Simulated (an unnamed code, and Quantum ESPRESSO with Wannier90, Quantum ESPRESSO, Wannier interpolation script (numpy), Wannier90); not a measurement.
# 1 ML V on Ta(001), 1 substrate layers: Hall conductivities by two programs

Aim: run one cell of 1 ML V on Ta(001), 1 substrate layers through two programs and see how far the Hall conductivities agree.

Program: unnamed code, and Quantum ESPRESSO with Wannier90. Level of theory: PBE, plane waves, spinors with spin–orbit coupling; Wannier interpolation. Results are calculated unless marked as measured.

## (1) The starting structure

The cell holds 2 atoms: 1 Ta and 1 V. Its edges and angles: a = 3.303 Å, b = 3.303 Å, c = 15.490 Å, α = 90.0°, β = 90.0°, γ = 90.0°. pseudomorphic film on a typed substrate lattice, hard-sphere layer spacings, unrelaxed, 14 A of vacuum. Vacuum lies along c.

Coordinates:

```cif
data_structure
_symmetry_space_group_name_H-M 'P 1'
_symmetry_Int_Tables_number 1
_cell_length_a 3.3026
_cell_length_b 3.3026
_cell_length_c 15.4899
_cell_angle_alpha 90.000
_cell_angle_beta 90.000
_cell_angle_gamma 90.000
_cell_volume 168.95
loop_
_atom_site_label
_atom_site_type_symbol
_atom_site_fract_x
_atom_site_fract_y
_atom_site_fract_z
_atom_site_occupancy
Ta1 Ta 0.00000 0.00000 0.45191 1
V2 V 0.50000 0.50000 0.54809 1
```

 

## (2) SCF on spinors, the unnamed code

Anomalous and spin Hall currents need spin–orbit coupling here, so the states are spinors from the start. The run fixes the density and the energy scale for the windows of the Wannier step. With the coupling on, the direction of the moments lowers the symmetry and decides which components may be finite. A path through the zone is solved too, as a test for the model.

Starting order: parallel moments, majority spin along (0.00, 0.00, 1.00).

File input.yaml:

```yaml
crystal:
  lattice:
    - [3.30256, 0.0, 0.0]
    - [0.0, 3.30256, 0.0]
    - [0.0, 0.0, 15.489875]
  atoms:
    - { symbol: Ta, position: [0.0, 0.0, 0.451908] }
    - { symbol: V, position: [0.5, 0.5, 0.548092], spin: 1.5, spin_axis: [0.0, 0.0, 1.0] }
kpoints:
  mp_grid: { grid: [6, 6, 1] }
  band_path:
    path: [[0.0, 0.0, 0.0], [0.0, 0.5, 0.0], [0.5, 0.5, 0.0], [0.0, 0.0, 0.0]]
    npoints: 15
scf:
  occupations: { method: fermi_dirac, width: 0.05 }
  n_extra_bands: 28
  max_iter: 120
hamiltonian:
  xc: pbe
  pseudopotentials: { kind: nc_fr }
magnetization:
  noncollinear: true
  spin_orbit: true
basis:
  ecutwfc: 910.0
output:
  write_bands: true
  eigenvalues: true
checkpoint:
  write: ck
```

Started as:

```bash
dft run input.yaml --threads 2 --pin off --max-ram 6144MiB --backend cpu --events-out ev --progress --plain --runs-dir out
```

Numbers of over 12 decimals in the logs are rounded to 6 here.

The program printed:

```text
Warning: basis.ecutwfc = 910 eV is below the records' recommended 1142.878222 eV, and the density's cutoff is lower with it unless basis.ecutrho_ratio is high enough to keep the records' density cutoff: compare with a run at a higher cutoff
scf.n_extra_bands = 28 over 26 filled bands (N_el = 26.0): the run solves 54 bands
Engine: dft, aarch64-unknown-linux-gnu
Pseudopotentials: kind: nc_fr
[...]
k-point 0: bands = [... 22 lower, 0.0816, 0.1880, 0.2381, 0.3164, 0.4512, 1.0919, 1.2746, 1.5436, ... 24 higher]
  k-point 1: bands = [... 22 lower, 0.0134, 0.0423, 0.1111, 0.2375, 0.6599, 0.8920, 1.3168, 1.4514, ... 24 higher]
  k-point 2: bands = [... 22 lower, -0.3096, -0.2606, -0.1473, -0.0270, 0.7294, 0.9263, 1.1085, 1.5216, ... 24 higher]
  k-point 9: bands = [... 22 lower, -0.5155, -0.3296, 0.8051, 0.9032, 1.3509, 1.6089, 1.7713, 1.9721, ... 24 higher]
[key lines of the parts left out:]
SCF converged after 19 iterations
Magnetization: |M| = 1.5845 μB,  M = (+0.0000, -0.0000, +1.5845) μB
Free energy (F): -3779.500268 eV
Fermi energy:    0.469354 eV
```

Run time: 2.2 min. Hardware: 2 threads of Arm Neoverse V2, shared host; peak memory 1.6 GiB.

This step gave:

| Quantity | Value |
| --- | --- |
| Fermi energy | 0.4694 eV |
| magnetization | 1.584 μB |

The run ends ferromagnetic, in the typed pattern.

The cutoff lies under the one recommended for these potentials, to save time; total energies need not be converged at it.

## (3) The Wannier set

The dense sums are done on a tight-binding model made from this coarse mesh. The frozen window covers the Fermi energy, where the model has to be best; the outer window reaches high to give the trial orbitals states to project on.

Trial orbitals: Ta 6s, Ta 6p, Ta 5d, V 4s, V 4p and V 3d (36 spinor functions). The windows are counted from the Fermi energy of the run before: outer to 38.0 eV above it, frozen to 3.0 eV.

input.yaml, the sections that differ from step 2:

```yaml
kpoints:
  mp_grid: { grid: [6, 6, 1] }
checkpoint:
  read: ck
  post_process_only: true
output:
  wannier:
    kmesh: [4, 4, 1]
    projections:
      - { species: Ta, l: s, shell: 6 }
      - { species: Ta, l: p, shell: 6 }
      - { species: Ta, l: d, shell: 5 }
      - { species: V, l: s, shell: 4 }
      - { species: V, l: p, shell: 4 }
      - { species: V, l: d, shell: 3 }
    seedname: w
    disentanglement: { window: [-5.14, 38.47], frozen_window: [-5.14, 3.47] }
# crystal, scf, hamiltonian, magnetization, basis: as in step 2
```

The program printed:

```text
[...]
Ta: the file doesn't list 6p, so it is added from the neutral free atom
V: the file doesn't list 4p, so it is added from the neutral free atom
[...]
Crystal: 2 atoms, lattice volume = 168.947 Å³
Basis set: ecut = 910 eV, 10529 PW (Γ)
Bands: 54, of which v1, the nominal top of the filled ones, is band 26 counted from 1 (25 counted from 0)
Symmetry: 4 space group operations + 4 with time reversal
[...]
--- Band table (eV; the first three rows and the last of 10) ---
  k-point 0: bands = [... 22 lower, 0.0816, 0.1880, 0.2381, 0.3164, 0.4512, 1.0919, 1.2746, 1.5436, ... 24 higher]
  k-point 1: bands = [... 22 lower, 0.0134, 0.0423, 0.1111, 0.2375, 0.6599, 0.8920, 1.3168, 1.4514, ... 24 higher]
  k-point 2: bands = [... 22 lower, -0.3096, -0.2606, -0.1473, -0.0270, 0.7294, 0.9263, 1.1085, 1.5216, ... 24 higher]
  k-point 9: bands = [... 22 lower, -0.5155, -0.3296, 0.8051, 0.9032, 1.3509, 1.6089, 1.7713, 1.9721, ... 24 higher]
[key lines of the parts left out:]
Magnetization: |M| = 1.5845 μB,  M = (+0.0000, -0.0000, +1.5845) μB
Free energy (F): -3779.500268 eV
Fermi energy:    0.469354 eV
```

It took 7.3 min on 2 threads; peak memory 3 GiB; 14 min of CPU time.

The run warns that some states missed the solver's threshold; the test on the path below shows whether that reached the model.

The run wrote the overlaps, projections and energies for the next step.

## (4) Interpolation on dense meshes

Now the model is summed over the zone. Several meshes show the convergence; the finer ones use the symmetry of the state to skip equivalent points.

A script picks the subspace from the projections, lowers the spread by a short descent, and takes spin and orbital operators from the orthonormalised projections. Pairs of states closer than 0.02 eV are damped in the spin and orbital sums (the key broadening serves the optics alone). Meshes are rounded to multiples of the Wannier mesh, and the results are averaged over the point group, which imposes its zeros and equalities. The tops of the windows are set anew from the energies on the Wannier mesh. The key l_leaves_out drops the listed p shells from the orbital operator. The cell holds 15.5 Å along the normal, vacuum included. Logs give S/cm of that cell; tables and results give the sheet's conductance, and components with a current or field along the normal have no meaning. The axis is that of the majority spin, which the programs print as a positive magnetization.

File berry.in:

```
seed = w
model = projections
fermi_energy = 0.46935
temperature = 200
threads = 2
electrons = 10
moments = -0.000 -0.000 -0.300  0.000 0.000 1.799
meshes = 48 48 1  104 104 1  160 160 1
reduce_mesh = true
outer_window = -5.14 38.38
frozen_window = -5.14 3.47
subspace_iterations = 15
spread_steps = 150
start = atomic
l_leaves_out = 2 5  # p shells of the metals
broadening = 0.1
plane = -0.5 -0.5 -0.0  1 0 0  0 1 0
plane_points = 61
node_window = 0.2
node_mesh = 14
tight_binding_limit = true
bands_file = bands.tsv
path = 0 0 0  0 0.5 0  0.5 0.5 0  0 0 0
check_window = 1.5
```

Started as:

```bash
python berry.py berry.in
```

The program printed:

```text
Wannier interpolation of Berry-phase quantities

 bands 230, functions 36, k-points 16 (4 4 1), neighbours 6
 states in the outer window: 185 to 213; frozen: 20 to 22
 subspace: Omega_I = 35.6942 A^2 after 15 iterations; least singular value of the projections 1.09e-01; spread descent 41 steps; share on the trial orbitals 0.9562
 total spread 50.2687 A^2
   n      centre (A)                     spread (A^2)
   1    0.0000    0.0000    7.8147     1.2559
   2    0.0000    0.0000    7.8099     1.2932
   3    0.0000    0.0000    5.6380     1.7906
   4    0.0000    0.0000    5.6290     1.7751
   5    0.0000    0.0000    6.4063     1.9833
   6    0.0000    0.0000    6.3847     1.9840
[...]
sums are averaged over 8 operations of the point group (4 with time reversal)
 Fermi level of the model for 10 electrons at 200 K: 0.4952 eV (+26 meV from the typed one)

 bands on the path within 1.5 eV of the Fermi level: miss against the run's own, r.m.s. 23.9 meV, largest 128 meV (980 levels)
 model ready after 8 s

 anomalous Hall conductivity at the Fermi level (S/cm)
   mesh            T = 0: yz          zx          xy    |  T: yz          zx          xy       seconds   points summed
   48   48    1          0.0         0.0      -166.9  |         0.0         0.0      -125.5       2.7      2304
  104  104    1          0.0         0.0       -81.2  |         0.0         0.0      -110.6       2.0      1680
  160  160    1          0.0         0.0       -94.5  |         0.0         0.0      -109.2       4.5      3696
 mesh 48 48 1: spin Hall z:xy x:yz y:zx     -30.1      -3.4     -37.3; orbital    1151.8    -117.8     481.7; Nernst   0.000   0.000  -0.826
 mesh 104 104 1: spin Hall z:xy x:yz y:zx     -27.1      -3.6     -37.0; orbital    1157.1    -117.4     482.0; Nernst   0.000   0.000  -0.966
 mesh 160 160 1: spin Hall z:xy x:yz y:zx     -26.6      -3.6     -37.0; orbital    1157.1    -117.4     482.0; Nernst   0.000   0.000  -0.953
 without the off-diagonal position elements, mesh 104 104 1, at T:         0.0         0.0      -113.4
 largest part removed by the averaging on the shifted mesh 48 48 1 (noise of model and mesh): ahc 0, shc 1, ohc 9

 at the Fermi level, T = 200 K: states below 10.000, density of states 1.577 /eV a cell
 anomalous Nernst conductivity yz zx xy (A/(m K)):     0.000     0.000    -0.953
 plasma energies xx yy zz (eV):    1.878    1.878    0.000
 spin moment of the model (muB):    0.000    0.000    1.643
 orbital moment about the atoms (muB):   0.0000   0.0000  -0.0501
 spin Hall conductivity ((hbar/e) S/cm); rows current, columns field
   x         0.0        0.0        0.0
             0.0        0.0       -3.6
             0.0       37.0        0.0
   y         0.0        0.0        3.6
             0.0        0.0        0.0
           -37.0        0.0        0.0
   z         0.0      -26.6        0.0
            26.6        0.0        0.0
             0.0        0.0        0.0
 orbital (atom-centred) Hall conductivity ((hbar/e) S/cm); rows current, columns field
   x         0.0        0.0        0.0
             0.0        0.0     -117.4
             0.0     -482.0        0.0
   y         0.0        0.0      117.4
             0.0        0.0        0.0
           482.0        0.0        0.0
   z         0.0     1157.1        0.0
         -1157.1        0.0        0.0
             0.0        0.0        0.0
 Berry curvature dipole D_ab:   0.0000   0.0192   0.0000  -0.0192   0.0000   0.0000   0.0000   0.0000   0.0000

[...]
curvature map on 61 x 61 points: largest |Omega| x y z (A^2)       20.1       20.1      411.7

 touching points of neighbouring bands within 0.2 eV: 0 found (0 s; the search isn't exhaustive)
    k (fractional)              lower band  E-EF (eV)  Chern number

 done after 21 s
```

It took 22 s on 2 threads; peak memory 0.42 GiB; 33 s of CPU time.

Counting electrons on the dense mesh moves the Fermi energy by +26 meV from the typed one; the mesh and smearing of the self-consistent run and the miss of the model all enter. All sums of the script use the moved value.

The model follows the run's bands within 1.5 eV of the Fermi energy to 24 meV r.m.s. and 128 meV at worst, inside the 50 and 400 meV that were set as limits.

On the meshes from coarse to fine the Hall conductance at 200 K reads -0.502, -0.442 and -0.437 e²/h. The last step changes it by about 1 %.

On the meshes from coarse to fine the spin Hall component z:xy at 200 K reads -0.120, -0.108 and -0.106 (hbar/e) e²/h. The value is small, and the last step changes it by about 0.002.

T = 200 K, mesh [160, 160, 1]. Table of anomalous Hall conductivity, xy by shift of the Fermi energy, zero at the neutral filling:

```csv
shift of the Fermi energy (eV),"anomalous Hall conductivity, xy (e²/h)"
-1.50,-0.016
-1.40,-0.906
-1.35,-1.27
-1.25,-0.286
-1.20,0.126
-1.10,-0.818
-1.00,-2.28
-0.95,-1.61
-0.85,-1.79
-0.75,-0.279
-0.70,-0.085
-0.60,0.729
-0.55,0.599
-0.45,1.26
-0.35,1.24
-0.30,0.588
-0.20,-1.58
-0.10,-1.20
-0.05,-0.925
0.00,-0.437
0.05,-0.14
0.10,0.012
0.20,0.319
0.30,0.693
0.35,-0.078
0.45,-1.21
0.55,-0.865
0.60,0.765
0.70,1.32
0.75,1.84
0.85,2.92
0.95,2.49
1.00,2.19
1.10,1.51
1.20,0.661
1.25,0.193
1.35,-0.481
1.40,0.315
1.50,0.558
```

T = 200 K, mesh [160, 160, 1]. Spin Hall conductivity, z:xy against shift of the Fermi energy, zero at the neutral filling:

```csv
shift of the Fermi energy (eV),"spin Hall conductivity, z:xy ((hbar/e) e²/h)"
-1.50,0.122
-1.35,-0.164
-1.20,0.16
-1.05,0.339
-0.95,0.799
-0.80,0.827
-0.65,0.539
-0.50,-0.381
-0.35,-0.535
-0.20,0.499
-0.05,0.091
0.00,-0.106
0.05,-0.12
0.20,-0.142
0.35,-0.098
0.50,0.136
0.65,0
0.80,0.015
0.95,-0.612
1.05,0.743
1.20,0.241
1.35,-0.481
1.50,-0.02
```

## (5) The state with spin–orbit coupling, Quantum ESPRESSO

The second program starts from the same cell and the same pattern of moments (typed as fractions of the valence charge, somewhat larger).

Starting order: parallel moments, majority spin along (0.00, 0.00, 1.00).

File scf.in:

```
&control
  calculation = 'scf', prefix = 'w', outdir = './tmp', pseudo_dir = './pseudo'
/
&system
  ibrav = 0, nat = 2, ntyp = 2
  ecutwfc = 71
  occupations = 'smearing', smearing = 'fd', degauss = 0.003675
  nbnd = 55
  noncolin = .true., lspinorb = .true.
  starting_magnetization(2) = 0.173, angle1(2) = 0.0000, angle2(2) = 0.0000
/
&electrons
  conv_thr = 1e-09, mixing_beta = 0.4, mixing_mode = 'plain', electron_maxstep = 100
/
CELL_PARAMETERS angstrom
 3.30256000 0.00000000 0.00000000
 0.00000000 3.30256000 0.00000000
 0.00000000 0.00000000 15.48987500
ATOMIC_SPECIES
 Ta 1.0 Ta.upf
 V 1.0 V.upf
ATOMIC_POSITIONS crystal
 Ta 0.00000000 0.00000000 0.45190800
 V 0.50000000 0.50000000 0.54809200
K_POINTS automatic
 6 6 1 0 0 0
```

Started as:

```bash
OMP_NUM_THREADS=1 mpirun -n 2 pw.x -nk 2 -in scf.in > scf.out
```

The program printed:

```text
[excerpt: banner, timings and solver notes left out]
Program PWSCF v.7.5 starts
     bravais-lattice index     =            0
     lattice parameter (alat)  =       6.2409  a.u.
     unit-cell volume          =    1140.1079 (a.u.)^3
     number of atoms/cell      =            2
     number of atomic types    =            2
     number of electrons       =        26.00
     number of Kohn-Sham states=           55
[...]
Called by *egterg:
     Called by h_psi:
     General routines
     Parallel routines
=------------------------------------------------------------------------------=
   JOB DONE.
=------------------------------------------------------------------------------=
=------------------------------------------------------------------------------=
   JOB DONE.
=------------------------------------------------------------------------------=
[key lines of the parts left out:]
total magnetization       =    -0.00     0.00     1.58 Bohr mag/cell
!    total energy              =    -277.79018295 Ry
the Fermi energy is     0.4701 ev
convergence has been achieved in  41 iterations
```

Numbers from this step:

```
Fermi energy           : 0.4701 eV
magnetization          : 0, 0, 1.58 μB
absolute magnetization : 3.11 μB
```

The run ends ferromagnetic, in the typed pattern.

## (6) Non-self-consistent run

This interface needs every point of a uniform mesh, without symmetry, and many empty states for the outer window.

File nscf.in:

```
&control
  calculation = 'nscf', prefix = 'w', outdir = './tmp', pseudo_dir = './pseudo', verbosity = 'low'
/
&system
  ibrav = 0, nat = 2, ntyp = 2
  ecutwfc = 71
  occupations = 'smearing', smearing = 'fd', degauss = 0.003675
  nbnd = 176
  noncolin = .true., lspinorb = .true.
  starting_magnetization(2) = 0.173, angle1(2) = 0.0000, angle2(2) = 0.0000
  nosym = .true., noinv = .true.
/
&electrons
  conv_thr = 1e-09, mixing_beta = 0.4, mixing_mode = 'plain', electron_maxstep = 100, diago_full_acc = .true.
/
CELL_PARAMETERS angstrom
 3.30256000 0.00000000 0.00000000
 0.00000000 3.30256000 0.00000000
 0.00000000 0.00000000 15.48987500
ATOMIC_SPECIES
 Ta 1.0 Ta.upf
 V 1.0 V.upf
ATOMIC_POSITIONS crystal
 Ta 0.00000000 0.00000000 0.45190800
 V 0.50000000 0.50000000 0.54809200
K_POINTS crystal
16
 0.0000000000 0.0000000000 0.0000000000 0.06250000
 0.0000000000 0.2500000000 0.0000000000 0.06250000
 0.0000000000 0.5000000000 0.0000000000 0.06250000
 ... (the rest of the uniform mesh)
```

Started as:

```bash
OMP_NUM_THREADS=1 mpirun -n 2 pw.x -nk 2 -in nscf.in > nscf.out
```

The program printed:

```text
[excerpt: banner, timings and solver notes left out]
[banner, memory and clock lines left out]
     bravais-lattice index     =            0
     lattice parameter (alat)  =       6.2409  a.u.
     unit-cell volume          =    1140.1079 (a.u.)^3
     number of atoms/cell      =            2
     number of atomic types    =            2
     number of electrons       =        26.00
     number of Kohn-Sham states=          176
     kinetic-energy cutoff     =      71.0000  Ry
     charge density cutoff     =     284.0000  Ry
[...]
26.7885  26.9172  26.9409  26.9669  27.3295  27.4119  27.4533  27.4961
    27.7303  27.7804  28.5308  28.6226  28.8296  28.8414  28.8722  28.9254
    28.9945  29.1783  29.6176  29.6829  29.8720  29.9243  30.0153  30.1366
    30.3249  30.6313  30.7412  30.7622  31.3918  31.4134  31.5270  31.6288
    31.6819  31.7030  32.0418  32.1000  32.1150  32.1528  32.7026  32.7833
     the Fermi energy is     0.4994 ev
     (compare with:     0.4701 eV, computed in scf)
     XML data file, pseudopotentials, collected wavefunctions
```

Hardware: 2 MPI ranks.

## (7) The interface to Wannier90

Overlaps between neighbouring points give spreads and the position operator; the spin matrices serve the spin current.

File pw2wan.in:

```
&inputpp
  outdir = './tmp', prefix = 'w', seedname = 'w'
  write_mmn = .true., write_amn = .true., write_spn = .true., spn_formatted = .true.
/
```

Started as:

```bash
OMP_NUM_THREADS=1 mpirun -n 2 pw2wannier90.x -in pw2wan.in > pw2wannier90.out
```

The program printed:

```text
[excerpt: banner, timings and solver notes left out]
[banner, memory and clock lines left out]
     Reading nscf_save data
     ./tmp/w.save/
     IMPORTANT: XC functional enforced from input :
     Exchange-correlation= PBE
                           (   1   4   3   4   0   0   0)
     Any further DFT definition will be discarded
     Please, verify this is what you really want
     Reading collected, re-writing distributed wavefunctions
      Spin CASE ( non-collinear )
  Wannier mode is: standalone
  -----------------
  *** Reading nnkp
  -----------------
[...]
0.000000    0.000000    2.119577  1  1  1    1.000000
[... cut ...]
  *** Compute  A projections
  Number of local k points =       16
  AMN calculated
  ---------------
  *** Compute  M
  ---------------
  Number of local k points =       16
  MMN calculated
  ------------------
  *** Compute  Spin
  ------------------
  Number of local k points =       16
  SPIN calculated
  *** Orbital terms are not computed
  *** SHC terms are not computed
  ----------------
  *** Write bands
  ----------------
  *** Plot info is not printed
  *** Parity info is not printed
  ------------
  *** Stop pp
  ------------
     Internal routines:
     Internal routines:
```

[end of part 1 of 2]

[Logs and program files are shortened in this print: banners, set-up blocks, solver, clock and traceback lines can be left out without a mark of their own.]

[Logs are printed without paths, hosts, clocks, repeated set-up lines and the standing remarks that a program may print on its own settings, such as how far it seeks lower states.]

[Hosts, paths, dates, database ids (printed as entryN), source tags and the programs' standing remarks are cut or masked in the printed files.]

[Where a cell is said to come from a database of computed structures, the database is the Materials Project.]

[Lattice constants of own cells that a recipe calls measured were typed without a cited source.]
